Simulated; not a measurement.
# Photoemission of amorphous SiO, part 2 of 7

Wanted: XPS lines and valence band of amorphous SiO, from a random start taken through short hot and cool dynamics.

DFT, PBE, plane-wave PAW, scalar-relativistic; PAW set soft_1.

So far: Starting point; Relaxing the atoms.

**3. Dynamics at 3400 K**

A short run with the thermostat set to 3400 K, starting from rest and too brief to equilibrate, lets the random network rearrange; the cutoff and mesh are cut down, since only a plausible structure is wanted. It starts from the last accepted geometry of the run before, which hadn't met its force target.

The input, input.yaml:

```yaml
crystal:
  lattice:
    - [8.9421172301, 0.0, 0.0]
    - [0.0, 8.9421172301, 0.0]
    - [0.0, 0.0, 8.9421172301]
  atoms:
    - { symbol: Si, position: [0.91860191, 0.84891461, 0.50241759] }
    - { symbol: Si, position: [0.39019227, 0.07122888, 0.31570666] }
    - { symbol: Si, position: [0.3991123, 0.03408701, 0.00837799] }
    - { symbol: Si, position: [0.90924697, 0.69004799, 0.27903269] }
    - { symbol: Si, position: [0.9622834, 0.40970946, 0.43386503] }
    - { symbol: Si, position: [0.65083557, 0.11066071, 0.71657403] }
    - { symbol: Si, position: [0.6845541, 0.91393221, 0.18965453] }
    - { symbol: Si, position: [0.95914198, 0.8720522, 0.05808043] }
    - { symbol: Si, position: [0.64534526, 0.47080092, 0.20048708] }
    - { symbol: Si, position: [0.63831818, 0.45358699, 0.85115938] }
    - { symbol: Si, position: [0.2053044, 0.2176527, 0.77723439] }
    - { symbol: Si, position: [0.38296937, 0.44271965, 0.24599241] }
    - { symbol: Si, position: [0.20885266, 0.70725096, 0.67941818] }
    - { symbol: Si, position: [0.81560304, 0.90921432, 0.75569866] }
    - { symbol: Si, position: [0.57426232, 0.87249784, 0.86714151] }
    - { symbol: Si, position: [0.17550452, -0.0216215, 0.16865816] }
    - { symbol: Si, position: [0.44510331, 0.65251605, 0.79837099] }
    - { symbol: Si, position: [0.31617613, 0.28661109, 0.4522098] }
    - { symbol: Si, position: [0.30534939, 0.38984045, 0.00392748] }
    - { symbol: Si, position: [0.37165795, 0.75421411, 0.32186997] }
    - { symbol: Si, position: [1.01067094, 0.14098384, 0.31722789] }
    - { symbol: O, position: [0.82927094, 0.00223996, 0.10152025] }
    - { symbol: O, position: [0.36216188, 0.20168803, 0.92923653] }
    - { symbol: O, position: [0.88062903, 0.27587169, 0.31204724] }
    - { symbol: O, position: [0.3087951, 0.30526562, 0.634247] }
    - { symbol: O, position: [0.16031405, 0.36994494, 0.88975002] }
    - { symbol: O, position: [0.43398011, 0.91358498, 0.4086738] }
    - { symbol: O, position: [0.44070368, 0.4763297, 0.88321287] }
    - { symbol: O, position: [0.02042324, 0.54279561, 0.30729546] }
    - { symbol: O, position: [0.20511283, 0.81399816, 0.26591454] }
    - { symbol: O, position: [0.29149036, 0.54734644, 0.11494727] }
    - { symbol: O, position: [0.65881825, 0.28176302, 0.78955127] }
    - { symbol: O, position: [0.3702537, 0.65137348, 0.61385798] }
    - { symbol: O, position: [0.08052109, 0.76896017, 0.58091679] }
    - { symbol: O, position: [0.61954366, 0.81103745, 0.04357503] }
    - { symbol: O, position: [0.51678835, 0.07182494, 0.16775144] }
    - { symbol: O, position: [0.96945262, 1.02004098, 0.45260534] }
    - { symbol: O, position: [0.12930338, 0.27206286, 0.40780107] }
    - { symbol: O, position: [0.73971598, 0.59891118, 0.28456941] }
    - { symbol: O, position: [0.25328621, 0.7040903, 0.8518212] }
    - { symbol: O, position: [0.70093914, 0.44769565, 1.02934481] }
    - { symbol: O, position: [0.94064557, 0.82987349, 0.87577626] }
kpoints:
  mp_grid: { grid: [1, 1, 1] }
scf:
  occupations: { method: fermi_dirac, width: 0.1 }
  n_extra_bands: 27
hamiltonian:
  xc: pbe
  pseudopotentials: { kind: paw, paw: { folder: soft_1 } }
output:
  forces: true
basis:
  ecutwfc: 320
md:
  timestep: 1.5
  n_steps: 495
  ensemble: nvt_langevin
  temperature: 3400
  seed: 2
```

Command:

```bash
$ dft run input.yaml --threads 8 --pin off --max-ram 23552MiB --backend cpu --events-out ev --progress --plain --runs-dir out
```

Numbers of over 12 decimals in the logs are rounded to 6 here.

Output:

```text
Warning: md: disabling space-group detection — thermal motion breaks the input geometry's symmetry, so no spatial operation reduces the k-mesh or symmetrises the density; time reversal is kept, so that k and −k are solved as one point where they differ and the mesh holds both, and exact exchange and, on two spinor components, a DFT+U term hold to it where the run has them: on two components no moment then forms, and  [...]
[...]
Crystal: 42 atoms, lattice volume = 715.025 Å³
Basis set: ecut = 320 eV, 9315 PW (Γ), exchange–correlation on 108×108×108 points (8 copies of the dense FFT grid, shifted against one another)
Bands: 132, of which v1, the nominal top of the filled ones, is band 105 counted from 1 (104 counted from 0)
Symmetry: 1 space group operations
k-points: 1
[...]
SCF iter   1: F=—  HF=-25283.643938 eV  |F-HF|=—  |Δ(HF+E_count)|=         —  Δρ=6.48e-2  dr2=4.54e1  ethr=3.10e-3  ⟨swp⟩=9.0  Hψ=722  notcnv=0  defer=3
[...]
SCF iter  13: F=-25271.752237 eV  HF=-25271.752237 eV  |F-HF|=1.09e-8  |Δ(HF+E_count)|=   9.71e-8  Δρ=1.79e-6  dr2=1.87e-8  ethr=2.00e-11  ⟨swp⟩=3.0  Hψ=549  notcnv=0
SCF 1 converged in 13 iterations: F = -25271.752237 eV  dr2 = 1.87e-8
[...]
md step     0: t =     0.00 fs  T =     0.0 K  F+E_penalty+E_count = -25271.75223736 eV  E_kin = 0.000000 eV  (13 SCF iters)
[...]
SCF iter   7: F=-25271.751075 eV  HF=-25271.751075 eV  |F-HF|=1.47e-8  |Δ(HF+E_count)|=   6.64e-8  Δρ=1.63e-6  dr2=3.09e-8  ethr=2.00e-11  ⟨swp⟩=3.0  Hψ=534  notcnv=0
SCF 2 converged in 7 iterations: F = -25271.751075 eV  dr2 = 3.09e-8
md step     1: t =     1.50 fs  T =   118.4 K  F+E_penalty+E_count = -25271.75107500 eV  E_kin = 0.642841 eV  (7 SCF iters)
[...]
SCF iter   9: F=-25271.726767 eV  HF=-25271.726767 eV  |F-HF|=4.74e-9  |Δ(HF+E_count)|=   4.83e-9  Δρ=8.74e-7  dr2=6.15e-9  ethr=2.00e-11  ⟨swp⟩=4.0  Hψ=435  notcnv=0
SCF 3 converged in 9 iterations: F = -25271.726767 eV  dr2 = 6.15e-9
[...]
md step     2: t =     3.00 fs  T =   240.8 K  F+E_penalty+E_count = -25271.72676718 eV  E_kin = 1.307419 eV  (9 SCF iters)
[... from here on, the SCF cycles and remarks between the steps are left out ...]
md step     3: t =     4.50 fs  T =   350.9 K  F+E_penalty+E_count = -25271.65555209 eV  E_kin = 1.905176 eV  (9 SCF iters)
md step     4: t =     6.00 fs  T =   396.7 K  F+E_penalty+E_count = -25271.53970231 eV  E_kin = 2.153875 eV  (9 SCF iters)
md step     5: t =     7.50 fs  T =   424.9 K  F+E_penalty+E_count = -25271.39371587 eV  E_kin = 2.307016 eV  (8 SCF iters)
md step     6: t =     9.00 fs  T =   470.2 K  F+E_penalty+E_count = -25271.23243741 eV  E_kin = 2.552658 eV  (8 SCF iters)
md step     7: t =    10.50 fs  T =   523.2 K  F+E_penalty+E_count = -25271.06088957 eV  E_kin = 2.840326 eV  (8 SCF iters)
md step     8: t =    12.00 fs  T =   625.3 K  F+E_penalty+E_count = -25270.88182360 eV  E_kin = 3.394765 eV  (8 SCF iters)
md step     9: t =    13.50 fs  T =   723.9 K  F+E_penalty+E_count = -25270.68627273 eV  E_kin = 3.930247 eV  (8 SCF iters)
md step    10: t =    15.00 fs  T =   789.2 K  F+E_penalty+E_count = -25270.45956099 eV  E_kin = 4.284328 eV  (9 SCF iters)
md step    11: t =    16.50 fs  T =   844.7 K  F+E_penalty+E_count = -25270.22484852 eV  E_kin = 4.585775 eV  (8 SCF iters)
md step    12: t =    18.00 fs  T =   875.1 K  F+E_penalty+E_count = -25269.98996201 eV  E_kin = 4.750906 eV  (8 SCF iters)
md step    13: t =    19.50 fs  T =   984.7 K  F+E_penalty+E_count = -25269.73999187 eV  E_kin = 5.345676 eV  (8 SCF iters)
md step    14: t =    21.00 fs  T =   997.8 K  F+E_penalty+E_count = -25269.47201141 eV  E_kin = 5.417109 eV  (9 SCF iters)
md step    15: t =    22.50 fs  T =   966.7 K  F+E_penalty+E_count = -25269.20098117 eV  E_kin = 5.248408 eV  (8 SCF iters)
md step    16: t =    24.00 fs  T =  1092.1 K  F+E_penalty+E_count = -25268.90898550 eV  E_kin = 5.929172 eV  (7 SCF iters)
md step    17: t =    25.50 fs  T =  1080.7 K  F+E_penalty+E_count = -25268.64627465 eV  E_kin = 5.867080 eV  (8 SCF iters)
md step    18: t =    27.00 fs  T =  1015.7 K  F+E_penalty+E_count = -25268.45830619 eV  E_kin = 5.513937 eV  (8 SCF iters)
md step    19: t =    28.50 fs  T =  1052.4 K  F+E_penalty+E_count = -25268.29226413 eV  E_kin = 5.713189 eV  (8 SCF iters)
md step    20: t =    30.00 fs  T =  1112.7 K  F+E_penalty+E_count = -25268.07887088 eV  E_kin = 6.040712 eV  (10 SCF iters)
md step    21: t =    31.50 fs  T =  1168.3 K  F+E_penalty+E_count = -25267.80546201 eV  E_kin = 6.342739 eV  (7 SCF iters)
md step    22: t =    33.00 fs  T =  1233.5 K  F+E_penalty+E_count = -25267.50224999 eV  E_kin = 6.696765 eV  (8 SCF iters)
md step    23: t =    34.50 fs  T =  1258.3 K  F+E_penalty+E_count = -25267.12280260 eV  E_kin = 6.830942 eV  (8 SCF iters)
md step    24: t =    36.00 fs  T =  1259.3 K  F+E_penalty+E_count = -25266.64985014 eV  E_kin = 6.836862 eV  (9 SCF iters)
md step    25: t =    37.50 fs  T =  1179.2 K  F+E_penalty+E_count = -25266.18118611 eV  E_kin = 6.401929 eV  (8 SCF iters)
md step    26: t =    39.00 fs  T =  1179.1 K  F+E_penalty+E_count = -25265.81394744 eV  E_kin = 6.401462 eV  (8 SCF iters)
md step    27: t =    40.50 fs  T =  1119.1 K  F+E_penalty+E_count = -25265.55959866 eV  E_kin = 6.075391 eV  (8 SCF iters)
md step    28: t =    42.00 fs  T =  1154.4 K  F+E_penalty+E_count = -25265.42643287 eV  E_kin = 6.267211 eV  (9 SCF iters)
md step    29: t =    43.50 fs  T =  1199.2 K  F+E_penalty+E_count = -25265.47303094 eV  E_kin = 6.510393 eV  (9 SCF iters)
md step    30: t =    45.00 fs  T =  1283.0 K  F+E_penalty+E_count = -25265.65143535 eV  E_kin = 6.965069 eV  (13 SCF iters)
md step    31: t =    46.50 fs  T =  1390.9 K  F+E_penalty+E_count = -25265.87585702 eV  E_kin = 7.551351 eV  (9 SCF iters)
md step    32: t =    48.00 fs  T =  1486.2 K  F+E_penalty+E_count = -25266.10030035 eV  E_kin = 8.068544 eV  (10 SCF iters)
md step    33: t =    49.50 fs  T =  1616.4 K  F+E_penalty+E_count = -25266.21994694 eV  E_kin = 8.775259 eV  (9 SCF iters)
md step    34: t =    51.00 fs  T =  1605.1 K  F+E_penalty+E_count = -25266.13859545 eV  E_kin = 8.713929 eV  (10 SCF iters)
md step    35: t =    52.50 fs  T =  1548.8 K  F+E_penalty+E_count = -25265.87064994 eV  E_kin = 8.408503 eV  (11 SCF iters)
md step    36: t =    54.00 fs  T =  1559.1 K  F+E_penalty+E_count = -25265.43023217 eV  E_kin = 8.464358 eV  (9 SCF iters)
md step    37: t =    55.50 fs  T =  1353.2 K  F+E_penalty+E_count = -25264.87454600 eV  E_kin = 7.346154 eV  (10 SCF iters)
md step    38: t =    57.00 fs  T =  1392.2 K  F+E_penalty+E_count = -25264.34204288 eV  E_kin = 7.558163 eV  (9 SCF iters)
md step    39: t =    58.50 fs  T =  1492.0 K  F+E_penalty+E_count = -25263.98790328 eV  E_kin = 8.100077 eV  (10 SCF iters)
[...]
md step    51: t =    76.50 fs  T =  2077.4 K  F+E_penalty+E_count = -25264.53929842 eV  E_kin = 11.278126 eV  (9 SCF iters)
md step    52: t =    78.00 fs  T =  2140.5 K  F+E_penalty+E_count = -25263.72565640 eV  E_kin = 11.620746 eV  (10 SCF iters)
md step    53: t =    79.50 fs  T =  2060.8 K  F+E_penalty+E_count = -25262.85392712 eV  E_kin = 11.187905 eV  (10 SCF iters)
md step    54: t =    81.00 fs  T =  1675.7 K  F+E_penalty+E_count = -25262.03306905 eV  E_kin = 9.097241 eV  (10 SCF iters)
md step    55: t =    82.50 fs  T =  1631.1 K  F+E_penalty+E_count = -25261.40930149 eV  E_kin = 8.855220 eV  (9 SCF iters)
md step    56: t =    84.00 fs  T =  1694.1 K  F+E_penalty+E_count = -25261.03274816 eV  E_kin = 9.196867 eV  (9 SCF iters)
md step    57: t =    85.50 fs  T =  1701.3 K  F+E_penalty+E_count = -25260.83506895 eV  E_kin = 9.236201 eV  (9 SCF iters)
md step    58: t =    87.00 fs  T =  1793.4 K  F+E_penalty+E_count = -25260.77121829 eV  E_kin = 9.736156 eV  (9 SCF iters)
md step    59: t =    88.50 fs  T =  1863.6 K  F+E_penalty+E_count = -25260.82350792 eV  E_kin = 10.117209 eV  (9 SCF iters)
md step    60: t =    90.00 fs  T =  2032.5 K  F+E_penalty+E_count = -25260.94161060 eV  E_kin = 11.034537 eV  (12 SCF iters)
md step    61: t =    91.50 fs  T =  2211.7 K  F+E_penalty+E_count = -25260.98549389 eV  E_kin = 12.007366 eV  (8 SCF iters)
SCF iter   1: F=—  HF=-25260.848373 eV  |F-HF|=—  |Δ(HF+E_count)|=         —  Δρ=7.52e-4  dr2=2.66e-3  ethr=1.30e-5  ⟨swp⟩=6.0  Hψ=419  notcnv=0  defer=6
[...]
SCF iter   9: F=-25260.848062 eV  HF=-25260.848062 eV  |F-HF|=2.12e-8  |Δ(HF+E_count)|=   8.14e-9  Δρ=1.42e-6  dr2=2.80e-8  ethr=2.00e-11  ⟨swp⟩=4.0  Hψ=421  notcnv=0
SCF 63 converged in 9 iterations: F = -25260.848062 eV  dr2 = 2.80e-8
[...]
md step    62: t =    93.00 fs  T =  2265.9 K  F+E_penalty+E_count = -25260.84806223 eV  E_kin = 12.301477 eV  (9 SCF iters)
SCF iter   1: F=—  HF=-25260.560960 eV  |F-HF|=—  |Δ(HF+E_count)|=         —  Δρ=8.09e-4  dr2=2.94e-3  ethr=1.27e-5  ⟨swp⟩=6.0  Hψ=383  notcnv=0  defer=6
[...]
SCF iter   2: F=—  HF=-25260.560545 eV  |F-HF|=—  |Δ(HF+E
```

Run time: 8.5 min. Hardware: 8 threads of Arm Neoverse V2, shared host; peak memory 0.45 GiB.

The trajectory, sampled:

```tsv
time (fs)	T (K)	potential (meV/atom)
0.0	0	0.0
49.5	1616	131.7
99.0	2179	281.6
148.5	2295	338.9
198.0	3379	311.7
247.5	3319	433.2
297.0	3031	470.1
346.5	3048	448.3
396.0	3090	361.0
445.5	2471	426.0
495.0	3379	403.5
544.5	3095	489.5
594.0	3208	430.0
643.5	3785	435.5
693.0	3407	436.8
742.5	4324	447.9
```

Mean square displacement at the end: Si 6.8 Å², O 5.5 Å².

From the last frames. Pair distribution g(r) against r; read off at these points:

```tsv
r (Å)	Si–Si	Si–O	O–O
0.04	0	0	0
0.19	0	0	0
0.34	0	0	0
0.49	0	0	0
0.71	0	0	0
0.86	0	0	0
1.01	0	0	0
1.16	0	0	0
1.31	0	0	0
1.46	0	1.01	0
1.61	0	4.88	0
1.76	0	4.01	0
1.99	0	1.63	0
2.14	0.0941	0.471	0.0941
2.29	1.31	0.288	0.164
2.44	0.651	0.181	1.45
2.59	0.257	0.450	2.51
2.74	0.803	0.717	2.24
2.89	1.96	0.309	2.68
3.11	1.82	0.799	1.51
3.26	1.62	0.525	0.364
3.41	1.11	1.48	1.11
3.56	1.42	1.29	0.813
3.71	0.562	1.39	0.967
3.86	0.692	1.04	0.778
4.01	0.668	1.35	0.721
4.24	1.08	1.15	1.10
4.39	0.961	0.994	1.05
4.54	0.794	0.804	1.25
4.69	0.568	0.744	0.744
4.84	1.51	0.818	1.30
4.99	1.59	0.795	0.985
5.06	1.61	0.722	0.839
5.14	1.55	0.945	0.880
5.29	1.06	0.923	1.62
5.51	0.623	1.03	0.778
5.66	1.10	1.28	1.19
5.81	0.738	0.987	0.827
5.96	1.17	1.15	1.16
```

Beyond half the shortest lattice vector, 4.5 Å, g(r) counts periodic images.

A gap read on the k-mesh alone can miss the band edges.

Numbers from this step:

```
free energy             : -25252.9417 eV
energy at zero smearing : -25252.8152 eV
smearing term TS        : 0.2530 eV
Fermi energy            : 4.570 eV
symmetry operations     : 1
gap on the k-mesh       : 0.2804 eV
```

(Part 2 of 7 ends here.)

[Logs are printed without paths, hosts, clocks, repeated set-up lines and the standing remarks that a program may print on its own settings, such as how far it seeks lower states.]

[Hosts, paths, dates, database ids (printed as entryN), source tags and the programs' standing remarks are cut or masked in the printed files.]

[Maps of the electrostatic potential energy from the program leave out the sawtooth potential of an applied field or a dipole correction, so their vacuum need not be flat; work functions include it.]
